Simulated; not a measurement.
# Simulated STM of Ir(311), part 3 of 3

What would an STM show on Ir(311) at several biases?

Plane-wave DFT, PBE, built-in PAW (the session's first sound run).

So far, work function, upper face (eV): step 2 (relaxing the slab) 5.30; step 3 (band densities for the images) 5.31.

### 5. The same run with other settings: hamiltonian.xc = "rpbe"

This step: plane-wave DFT, PBE, built-in PAW; Tersoff-Hamann images, but for the change named below.

Another changed input: it repeats the earlier run that gave the images with hamiltonian.xc from pbe to rpbe; its output block differs too.

File input.yaml:

```yaml
crystal:
  lattice:
    - [2.71529004, 0.0, 0.0]
    - [-1.35764502, 4.50279913, 0.0]
    - [0.0, 0.0, 25.1046249423]
  atoms:
    - { symbol: Ir, position: [0.81818182, 0.63636364, 0.3385830308] }
    - { symbol: Ir, position: [0.09090909, 0.18181818, 0.3847021649] }
    - { symbol: Ir, position: [0.3647543904, 0.7294968609, 0.4292839369] }
    - { symbol: Ir, position: [0.6375811199, 0.2738886289, 0.4774014923] }
    - { symbol: Ir, position: [0.9095508401, 0.8183725562, 0.5226579138] }
    - { symbol: Ir, position: [0.1793406143, 0.3578424604, 0.5682481947] }
    - { symbol: Ir, position: [0.458734313, 0.9154394456, 0.6203152035] }
    - { symbol: Ir, position: [0.7327592188, 0.4643256758, 0.6566446197] }
kpoints:
  mp_grid: { grid: [22, 14, 1] }
hamiltonian:
  xc: rpbe
scf:
  occupations: { method: fermi_dirac, width: 0.05 }
  convergence: { dr2_threshold: 1.0e-09 }
  n_extra_bands: 18
efield:
  axis: 3
  dipole_correction: true
  ramp_position: 0.97
  ramp_width: 0.06
output:
  band_densities: [{ e_range: [-0.7, 0] }, { e_range: [0, 0.7] }]
  write_potential: true
  write_density: true
  volumetric_format: npy
```

The run is started by

```console
$ dft run input.yaml --threads 4 --pin off --max-ram 6144MiB --backend cpu --events-out ev --progress --plain --runs-dir out
```

Numbers of over 12 decimals in the logs are rounded to 6 here.

Output:

```text
[...]
Crystal: 8 atoms, lattice volume = 306.939 Å³
Basis set: ecut = 420 eV, 6049 PW (Γ)
Bands: 86, of which v1, the nominal top of the filled ones, is band 68 counted from 1 (67 counted from 0)
Symmetry: 1 space group operations
[...]
k-points: 156 of 308 (time reversal used)
[...]
SCF iter   1: F=—  HF=-95585.974722 eV  |F-HF|=—  |Δ(HF+E_count)|=         —  Δρ=9.52e-3  dr2=2.57e0  ethr=1.77e-3  p=-0.020 e·Å  D=-1.17e-2 V/Å  ΔV_dip=0.29 eV  dr2_dipole=4.48e-1  V_vac-E_F(+/−)=5.08/4.79 eV  ⟨swp⟩=7.6  Hψ=56462  notcnv=0  defer=508
[...]
SCF iter  11: F=-95585.937014 eV  HF=-95585.937014 eV  |F-HF|=5.38e-10  |Δ(HF+E_count)|=   2.07e-9  Δρ=2.95e-7  dr2=5.67e-10  ethr=1.00e-12  p=-0.010 e·Å  D=-5.92e-3 V/Å  ΔV_dip=0.15 eV  dr2_dipole=1.12e-11  V_vac-E_F(+/−)=5.16/5.01 eV  ⟨swp⟩=15.9  Hψ=47545  notcnv=0
SCF 1 converged in 11 iterations: F = -95585.937014 eV  dr2 = 5.67e-10
[...]
SCF converged after 11 iterations
Free energy (F): -95585.937014 eV
[...]
Internal energy: -95585.858658 eV  (E = F + TS)
E sigma→0 (E₀):  -95585.897836 eV
Entropy (-TS):   -0.078356 eV (-9.794 meV/atom)
Fermi energy:    6.281621 eV
Dipole field:    D = -0.005921 V/Å  (p = -0.010043 e·Å, saw-weighted, corrected)
Work function:   Φ+ = 5.1551 eV   Φ− = 5.0065 eV
[...]
--- Band table (eV; the first three rows and the last of 156) ---
  k-point 0: bands = [... 64 lower, 5.1101, 5.3104, 5.4203, 5.8540, 6.0373, 6.3263, 6.5517, 6.6233, ... 14 higher]
  k-point 1: bands = [... 64 lower, 5.1405, 5.2617, 5.4658, 5.8990, 5.9813, 6.3352, 6.4477, 6.6524, ... 14 higher]
  k-point 2: bands = [... 64 lower, 5.1554, 5.3367, 5.5305, 5.8615, 5.9854, 6.3395, 6.3665, 6.6307, ... 14 higher]
  k-point 155: bands = [... 64 lower, 6.5863, 6.7904, 6.9331, 7.0273, 7.2125, 7.3198, 7.5877, 7.7030, ... 14 higher]
--- Band densities, each state counted as filled ---
  window                                       electrons  max residual (eV)  cut levels
  e_range: [-0.7, 0]                            7.448052             6.0e-6           0
  e_range: [0, 0.7]                             7.019481             3.7e-4           0
```

Elapsed: 2.3 min, on 4 threads of Arm Neoverse V2, shared host; peak memory 3.8 GiB.

Numbers from this step:

```
energy at zero smearing        : -95585.8978 eV
work function, upper face      : 5.155 eV
work function, lower face      : 5.006 eV
dipole along the normal        : -0.01004 e·Å
decay constant at -0.7 V       : 1.273 Å⁻¹
decay constant at +0.7 V       : 1.190 Å⁻¹
step between the vacuum levels : 0.1486 eV
```

Tip height over the top atom over a1 and a2. Constant current at the density 2.640e-04 e/Å^3, sample bias -0.7 V.

Ten even steps from '_' (2.44 Å) to '@' (3.23 Å):
```
____________................____________
........................................
----------::::::::::::::::--------------
++++========================++++++++++++
****************************************
##########################%%%%%%%%%%%%%%
%%%%%%%%%%%%%%%%%%%%%%%%%%@@@@@@@@@@@@%%
@@@@@@@@@@%%@@@@@@@@@@@@@@@@@@@@@@@@@@@@
@@@@@@@@@@@@@@@@@@@@@@@@@@@@@@@@@@@@@@@@
@@@@@@@@@@@@@@@@@@@@@@@@@@@@@@@@@@@@@@@@
%%%%%%%%%%%%%%%%@@@@@@@@@@@@@@@@@@@@@@%%
############%%%%%%%%%%%%%%%%%%%%%%%%%%%%
**************######################****
========++++++++++++********++++++++++==
::::::::--------============----------::
______........::::::::::::::........____
```
Columns: a1 from 0 to 0.95; rows upwards: a2 from 0 to 0.938.

Tip height over the top atom over a1 and a2. Constant current at the density 2.919e-04 e/Å^3, sample bias +0.7 V.

Ten even steps from '_' (2.49 Å) to '@' (3.24 Å):
```
________________________________________
::::::..........................::::::::
====----------::::::----------==========
**++++++++++========++++++++++**********
######****************##################
%%%%%%%%############%%%%%%%%%%%%%%%%%%%%
@@@@%%%%%%%%%%%%%%%%@@@@@@@@@@@@@@@@@@@@
@@@@@@@@@@%%@@@@@@@@@@@@@@@@@@@@@@@@@@@@
@@@@@@@@@@@@@@@@@@@@@@@@@@@@@@@@@@@@@@@@
@@%%%%%%%%%%%%%%@@@@@@@@@@@@@@@@@@@@@@@@
%%%%######%%%%%%%%%%%%%%%%%%%%%%%%%%%%%%
************############################
++++++++++++++++++**************++++++++
--------------==================--------
..............::::::::::::::::..........
________________________________________
```
Columns: a1 from 0 to 0.95; rows upwards: a2 from 0 to 0.938.

| quantity | this run | earlier run | difference |
| --- | --- | --- | --- |
| work function, upper face (eV) | 5.155 | 5.310 | -0.15 |
| work function, lower face (eV) | 5.006 | 5.164 | -0.16 |
| dipole along the normal (e·Å) | -0.01004 | -0.009846 | -2.0e-4 |
| decay constant at -0.7 V (Å⁻¹) | 1.273 | 1.296 | -0.024 |
| corrugation at -0.7 V, setpoint from 3 Å (Å) | 0.7980 | 0.7753 | 0.023 |
| decay constant at +0.7 V (Å⁻¹) | 1.190 | 1.216 | -0.027 |
| corrugation at +0.7 V, setpoint from 3 Å (Å) | 0.7495 | 0.7286 | 0.021 |

What moves beyond 0.01 in its unit (for the dipole 0.5 % and 5e-5 e·Å, for corrugations under 0.1 Å a tenth of their size): work function, lower face (-0.158 eV), work function, upper face (-0.155 eV), dipole along the normal (-0.000197 e·Å), decay constant at +0.7 V (-0.0266 Å⁻¹) and decay constant at -0.7 V (-0.024 Å⁻¹), among others.

### 6. What came out

* work function: 5.31 eV
* filled states, sample bias -0.2 V, setpoint the mean density at 3 Å: corrugation 0.76 Å, highest over Ir
* filled states, sample bias -0.2 V, setpoint the mean density at 4.5 Å: corrugation 0.38 Å, highest over Ir
* filled states, sample bias -0.7 V, setpoint the mean density at 3 Å: corrugation 0.78 Å, highest over Ir
* filled states, sample bias -0.7 V, setpoint the mean density at 4.5 Å: corrugation 0.36 Å, highest over Ir
* filled states, sample bias -1.5 V, setpoint the mean density at 3 Å: corrugation 0.59 Å, highest over Ir
* filled states, sample bias -1.5 V, setpoint the mean density at 4.5 Å: corrugation 0.29 Å, highest over Ir
* empty states, sample bias +0.2 V, setpoint the mean density at 3 Å: corrugation 0.63 Å, highest over Ir
* empty states, sample bias +0.2 V, setpoint the mean density at 4.5 Å: corrugation 0.28 Å, highest over Ir
* empty states, sample bias +0.7 V, setpoint the mean density at 3 Å: corrugation 0.73 Å, highest over Ir
* empty states, sample bias +0.7 V, setpoint the mean density at 4.5 Å: corrugation 0.35 Å, highest over Ir
* empty states, sample bias +1.5 V, setpoint the mean density at 3 Å: corrugation 0.69 Å, highest over Ir
* empty states, sample bias +1.5 V, setpoint the mean density at 4.5 Å: corrugation 0.32 Å, highest over Ir

**Reading.** The bright spots lie over Ir in the filled states and over Ir in the empty states, with corrugations from 0.28 to 0.78 Å. Between 3 and 5 Å the density falls as exp(−2κz) with κ from 1.17 to 1.31 Å⁻¹, so the current drops by a factor of 10 to 14 per ångström. On this stepped face the corrugation is mostly the profile of the step. The Tersoff-Hamann model takes an s-wave tip and leaves out forces between tip and sample. The in-plane cell was held at the value typed in, not relaxed. Spin-orbit coupling is left out, which matters for the bands of elements this heavy.

[Logs are printed without paths, hosts, clocks, repeated set-up lines and the standing remarks that a program may print on its own settings, such as how far it seeks lower states.]

[Hosts, paths, dates, database ids (printed as entryN), source tags and the programs' standing remarks are cut or masked in the printed files.]
